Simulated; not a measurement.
# TaN/AlN/ZrN under bias, part 2 of 3

Wanted: I(V) for TaN/AlN/ZrN. The lower electrode is TaN rock salt(111), the upper one ZrN rock salt(111); the barrier is AlN zinc blende(111) (whole bilayers). In the first transport cell, after relaxation, the nearest pair of electrode and barrier is Ta–N at 2.06 Å, along the normal, at the lower face and N–Al at 1.87 Å, along the normal, at the upper one. All share a net of side 3.125 Å, which strains the lower electrode by +0.0 %, the upper one by -3.9 % and the barrier by +0.4 %, against typed lattice constants near PBE's. The first steps treat the bulk electrodes alone.

PBE DFT, plane waves, PAW files (the session's first sound run).

So far. Step 4 (Relaxation): The largest force component on a free atom ends at 0.014 eV/Å. At one or more of this run's solves the program warned of density in the dipole ramp over its bound, where dipole, forces and levels can be off.

## (5) Current under bias

This step: PBE DFT, plane waves, PAW files; current against voltage, self-consistent between two reservoirs.

System of this step: TaN/AlN/ZrN. The cell holds 37 atoms: 9 Ta, 18 N, 2 Al and 8 Zr. Cell: a = 3.125 Å, b = 3.125 Å, c = 61.833 Å, α = 90.0°, β = 90.0°, γ = 120.0°. Regions: left electrode, 17 atoms (9 Ta and 8 N); barrier, 4 atoms (2 N and 2 Al); right electrode, 16 atoms (8 N and 8 Zr). Vacuum lies along c.

Under bias the potential drop changes the barrier, so density and potential are solved anew at each voltage between two reservoirs. The leads must hold the reservoirs as well as the screening charge.

The input, input.yaml:

```yaml
crystal:
  lattice:
    - [3.125, 0.0, 0.0]
    - [-1.5625, 2.7063293868, 0.0]
    - [0.0, 0.0, 61.8325324282]
  atoms:
    - { symbol: Ta, position: [0.66666667, 0.33333333, 0.1132090135] }
    - { symbol: "N", position: [0.0, 0.0, 0.1337977795] }
    - { symbol: Ta, position: [0.33333333, 0.66666667, 0.1543865455] }
    - { symbol: "N", position: [0.66666667, 0.33333333, 0.1749753115] }
    - { symbol: Ta, position: [0.0, 0.0, 0.1955640775] }
    - { symbol: "N", position: [0.33333333, 0.66666667, 0.2161528435] }
    - { symbol: Ta, position: [0.66666667, 0.33333333, 0.2367416095] }
    - { symbol: "N", position: [0.0, 0.0, 0.2573303755] }
    - { symbol: Ta, position: [0.33333333, 0.66666667, 0.2779191415] }
    - { symbol: "N", position: [0.66666667, 0.33333333, 0.2985079075] }
    - { symbol: Ta, position: [0.0, 0.0, 0.3190966734] }
    - { symbol: "N", position: [0.33333333, 0.66666667, 0.3396854394] }
    - { symbol: Ta, position: [0.66666667, 0.33333333, 0.3602742054] }
    - { symbol: "N", position: [0.0, 0.0, 0.3808629714] }
    - { symbol: Ta, position: [0.33333333, 0.66666667, 0.4014517374] }
    - { symbol: "N", position: [0.66666667, 0.33333333, 0.4220405034] }
    - { symbol: Ta, position: [0.0, 0.0, 0.4440143143] }
    - { symbol: "N", position: [0.0, 0.0, 0.4773082052] }
    - { symbol: Al, position: [0.33333333, 0.66666667, 0.486994347] }
    - { symbol: "N", position: [0.33333333, 0.66666667, 0.5176564893] }
    - { symbol: Al, position: [0.66666667, 0.33333333, 0.5280584268] }
    - { symbol: "N", position: [0.66666667, 0.33333333, 0.5583655139] }
    - { symbol: Zr, position: [0.0, 0.0, 0.5768023593] }
    - { symbol: "N", position: [0.33333333, 0.66666667, 0.5989444041] }
    - { symbol: Zr, position: [0.66666667, 0.33333333, 0.6210864489] }
    - { symbol: "N", position: [0.0, 0.0, 0.6432284937] }
    - { symbol: Zr, position: [0.33333333, 0.66666667, 0.6653705385] }
    - { symbol: "N", position: [0.66666667, 0.33333333, 0.6875125833] }
    - { symbol: Zr, position: [0.0, 0.0, 0.7096546281] }
    - { symbol: "N", position: [0.33333333, 0.66666667, 0.7317966729] }
    - { symbol: Zr, position: [0.66666667, 0.33333333, 0.7539387177] }
    - { symbol: "N", position: [0.0, 0.0, 0.7760807625] }
    - { symbol: Zr, position: [0.33333333, 0.66666667, 0.7982228073] }
    - { symbol: "N", position: [0.66666667, 0.33333333, 0.8203648521] }
    - { symbol: Zr, position: [0.0, 0.0, 0.8425068969] }
    - { symbol: "N", position: [0.33333333, 0.66666667, 0.8646489417] }
    - { symbol: Zr, position: [0.66666667, 0.33333333, 0.8867909865] }
kpoints:
  mp_grid: { grid: [12, 12, 1] }
scf:
  occupations: { method: fermi_dirac, width: 0.1 }
  max_iter: 150
hamiltonian:
  xc: pbe
output:
  current_voltage:
    bias: [0.15, 0.8, 1.3, -0.15, -0.8, -1.3]
    kmesh: [24, 24]
    leads: [[7, 9], [28, 30]]
    electrode_ends: [16, 21]
  write_potential: true
  write_density: true
  volumetric_format: npy
  elf: true
```

Command:

```console
$ dft run input.yaml --threads 8 --pin off --max-ram 20480MiB --backend cpu --events-out ev --progress --plain --runs-dir out
```

Wall time 21 min (8 threads of Arm Neoverse V2, shared host); peak memory 7 GiB; 2.4 h of CPU time.

Numbers from this step:

```yaml
free_energy: -130889.8709 eV
fermi_energy: 14.02 eV
conductance_at_zero_bias: 2.51e13 S/m²
```

Checks by voltage:

```
bias (V)  current density (ampere/m²)  current on every other mesh point (ampere)  drop across the junction (V)  electrons moved  electrons in bound states  misfit, lower lead (eV)  misfit, upper lead (eV)  iterations
    -1.3                     -1.41e13                                    -1.18e-6                        -1.285         -0.01864                    2.93e-4                  0.02503                  0.03549           6
    -0.8                     -1.34e13                                    -1.13e-6                       -0.7889         -0.01118                    1.45e-4                  0.01761                  0.03788          10
   -0.15                     -4.72e12                                    -4.10e-7                       -0.1471        -0.002016                    2.59e-5                  0.01701                  0.04043           6
       0                            0                                           0                             0                0                          0                  0.01893                  0.04101           7
    0.15                      2.99e12                                     2.05e-7                        0.1472         0.002091                    2.61e-5                  0.01904                  0.04114           8
     0.8                      1.10e13                                     8.91e-7                        0.7877          0.01143                    1.26e-4                  0.01956                  0.04218          10
     1.3                      1.73e13                                     1.41e-6                         1.281          0.01862                    2.07e-4                  0.02002                  0.04659           7
```

Cell area 8.457 Å^2. Current through one cell against bias:

```
bias (V)  current through one cell (μA)
   -1.30                          -1.19
   -0.80                          -1.13
   -0.15                         -0.400
    0.00                              0
    0.15                          0.253
    0.80                          0.931
    1.30                           1.46
```

Bias 0 V. The transmission and channels, zone mean by energy, zero at the mean Fermi level:

```
energy (eV)  transmission  channels, left  channels, right
     -0.259        0.0126            1.81             1.09
     -0.233        0.0135            1.82             1.11
     -0.207        0.0137            1.84             1.11
     -0.181        0.0149            1.84             1.11
     -0.155        0.0142            1.84             1.10
     -0.129        0.0145            1.78             1.10
     -0.103        0.0160            1.79             1.14
     -0.078        0.0181            1.76             1.12
     -0.052        0.0216            1.75             1.17
     -0.026        0.0252            1.78             1.19
      0.000        0.0276            1.79             1.19
      0.026        0.0300            1.88             1.20
      0.052        0.0318            1.96             1.21
      0.078        0.0350            1.93             1.24
      0.103        0.0401            1.91             1.25
      0.129        0.0478            1.87             1.27
      0.155        0.0584            1.83             1.25
      0.181        0.0602            1.86             1.29
      0.207        0.0546            1.84             1.34
      0.233        0.0432            1.87             1.38
      0.259        0.0317            1.87             1.42
```

Bias 1.3 V. Table of transmission and channels, zone mean by energy, zero at the mean Fermi level:

```
energy (eV)  transmission  channels, left  channels, right
     -0.931       0.00454            1.31             1.09
     -0.879       0.00455            1.29             1.09
     -0.827       0.00462            1.34             1.11
     -0.776       0.00464            1.38             1.10
     -0.724       0.00465            1.42             1.14
     -0.672       0.00471            1.41             1.17
     -0.620       0.00477            1.44             1.19
     -0.569       0.00490            1.46             1.23
     -0.517       0.00498            1.49             1.27
     -0.465       0.00503            1.51             1.29
     -0.439       0.00510            1.51             1.32
     -0.388       0.00533            1.54             1.40
     -0.336       0.00570            1.52             1.42
     -0.284       0.00598            1.55             1.43
     -0.233       0.00613            1.58             1.45
     -0.181       0.00663            1.60             1.51
     -0.129       0.00717            1.66             1.49
     -0.078       0.00750            1.68             1.53
     -0.026       0.00803            1.68             1.54
      0.000       0.00842            1.70             1.55
      0.026       0.00903            1.68             1.59
      0.078       0.00986            1.72             1.60
      0.129        0.0111            1.72             1.57
      0.181        0.0114            1.75             1.57
      0.233        0.0141            1.81             1.61
      0.284        0.0192            1.81             1.65
      0.336        0.0180            1.81             1.71
      0.388        0.0209            1.81             1.68
      0.439        0.0233            1.84             1.65
      0.465        0.0264            1.84             1.60
      0.517        0.0302            1.78             1.61
      0.569        0.0429            1.76             1.62
      0.620        0.0552            1.78             1.65
      0.672        0.0676            1.88             1.64
      0.724        0.0936            1.93             1.59
      0.750        0.0967            1.91             1.66
      0.776        0.0844            1.87             1.67
      0.827        0.0504            1.86             1.74
      0.879        0.0318            1.87             1.78
      0.931        0.0218            1.88             1.67
```

Bias -1.3 V. Transmission and channels, zone mean against energy, zero at the mean Fermi level:

```
energy (eV)  transmission  channels, left  channels, right
     -0.931       0.00719            1.81            0.536
     -0.879       0.00907            1.81            0.589
     -0.801        0.0107            1.84            0.609
     -0.750       0.00940            1.78            0.630
     -0.672        0.0137            1.74            0.630
     -0.620        0.0171            1.79            0.651
     -0.543        0.0231            1.93            0.693
     -0.491        0.0278            1.84            0.724
     -0.414        0.0396            1.84            0.767
     -0.388        0.0414            1.89            0.788
     -0.362        0.0408            1.88            0.799
     -0.284        0.0207            1.87            0.840
     -0.233        0.0129            1.92            0.903
     -0.155       0.00758            2.01            0.924
     -0.103       0.00616            1.99            0.944
     -0.026       0.00535            2.08            0.965
      0.000       0.00534            2.07            0.965
      0.026       0.00514            2.02            0.986
      0.103       0.00380            2.12            0.997
      0.155       0.00346            2.14             1.03
      0.233       0.00332            2.13             1.05
      0.284       0.00338            2.23             1.09
      0.362       0.00310            2.26             1.09
      0.414       0.00323            2.39             1.11
      0.491       0.00336            2.45             1.10
      0.543       0.00375            2.48             1.14
      0.620       0.00368            2.55             1.19
      0.672       0.00381            2.58             1.20
      0.750       0.00392            2.63             1.25
      0.801       0.00407            2.64             1.25
      0.879       0.00473            2.89             1.38
      0.931       0.00471            2.88             1.42
```

Table of Hartree potential energy less that at 0 V, planar mean by z:

```
z (Å)  0.15 V (eV)  0.8 V (eV)  1.3 V (eV)  -0.15 V (eV)  -0.8 V (eV)  -1.3 V (eV)
    0     -0.00701     -0.0358     -0.0460       0.00541       0.0323       0.0478
    5       0.0683       0.364       0.589       -0.0660       -0.351       -0.580
   10       0.0725       0.385       0.623       -0.0730       -0.389       -0.630
   15       0.0722       0.384       0.621       -0.0719       -0.384       -0.623
   20       0.0719       0.383       0.620       -0.0716       -0.382       -0.621
   25       0.0711       0.379       0.614       -0.0712       -0.382       -0.620
   30       0.0514       0.287       0.471       -0.0487       -0.277       -0.462
   35      -0.0634      -0.340      -0.554        0.0626        0.336        0.551
   40      -0.0764      -0.411      -0.671        0.0758        0.407        0.666
   45      -0.0743      -0.399      -0.652        0.0757        0.407        0.665
   50      -0.0780      -0.417      -0.679        0.0768        0.412        0.672
   55      -0.0771      -0.413      -0.677        0.0769        0.411        0.671
   60      -0.0358      -0.188      -0.289        0.0329        0.180        0.291
```

Valence density in the ca plane at fractional y = 0.333, with atoms of Ta and N and Al and Zr within 0.2 Å of it. It is the smooth field of the valence electrons, not physical close to the nuclei.

Ten even steps from '0' (0.1 e/Å³) to '9' (4.3 e/Å³), each cell a mean:
```
24310000001121000000000000000000001211000000
79951000002564100000000000000000014652000000
98961000003785100000000000000000026862000001
79841000002453100000000000000000014541000000
23210000000111000000000000000000001110000000
00000101110000011000011000000000000000110000
00001111210000022000011000001000000001111110
00000000110000011000000000000000000000110000
```
Columns run along c (16.0 Å, from fractional 0.35 to 0.61 of the cell), rows up along a (3.1 Å). Atoms in or near the plane, at fractional coordinates: Ta at (0.36, 0.67), N at (0.42, 0.67), Al at (0.53, 0.67), N at (0.56, 0.67).

ELF in the ca plane at fractional y = 0.333, with atoms of Ta and N and Al and Zr within 0.2 Å of it. It is the smooth field of the valence electrons, not physical close to the nuclei.

Values, 5 rows by 16 columns, each cell a mean:
```
0.26 0.21 0.25 0.21 0.25 0.31 0.40 0.76 0.39 0.17 0.30 0.67 0.28 0.19 0.32 0.74
0.43 0.26 0.05 0.08 0.11 0.04 0.51 0.49 0.60 0.15 0.42 0.49 0.37 0.18 0.54 0.47
0.27 0.21 0.24 0.20 0.25 0.30 0.40 0.75 0.40 0.18 0.31 0.66 0.28 0.19 0.33 0.73
0.29 0.19 0.67 0.45 0.44 0.66 0.19 0.28 0.27 0.31 0.46 0.19 0.49 0.29 0.29 0.28
0.30 0.20 0.68 0.46 0.44 0.67 0.18 0.26 0.29 0.31 0.47 0.17 0.50 0.29 0.28 0.26
```
Columns run along c (16.0 Å, from fractional 0.44 to 0.70 of the cell), rows up along a (3.1 Å). Atoms in or near the plane, at fractional coordinates: Al at (0.53, 0.67), N at (0.56, 0.67), Zr at (0.62, 0.67), N at (0.69, 0.67).

Electrostatic potential energy in the ca plane at fractional y = 0.333, with atoms of Ta and N and Al and Zr within 0.2 Å of it. With pseudopotentials it is smooth inside the atoms' cores, unlike the true potential.

Ten even steps from '0' (-46 eV) to '9' (16 eV), each cell a mean:
```
88899999999999777899888888999753578999888888
99999999999997777786226999998400048999998513
99999999999997788784005999997300037999998300
99999999999998777787337999998510058999998624
88899999999999877899988888999764579998888988
76789998889999999999998778899988899988778999
76689998788999999999997667899999999987667899
77789998889999999999998778999988899998778999
```
Columns run along c (16.0 Å, from fractional 0.44 to 0.70 of the cell; values clipped at the 3rd and 97th percentile), rows up along a (3.1 Å). Atoms in or near the plane, at fractional coordinates: Al at (0.53, 0.67), N at (0.56, 0.67), Zr at (0.62, 0.67), N at (0.69, 0.67).

All 7 points reached self-consistency. On every other mesh point the currents change by up to 19 %. The leads' potential repeats within 47 meV, on the large side, so longer leads could move the currents.

[end of part 2 of 3]

[Logs are printed without paths, hosts, clocks, repeated set-up lines and the standing remarks that a program may print on its own settings, such as how far it seeks lower states.]

[Hosts, paths, dates, database ids (printed as entryN), source tags and the programs' standing remarks are cut or masked in the printed files.]
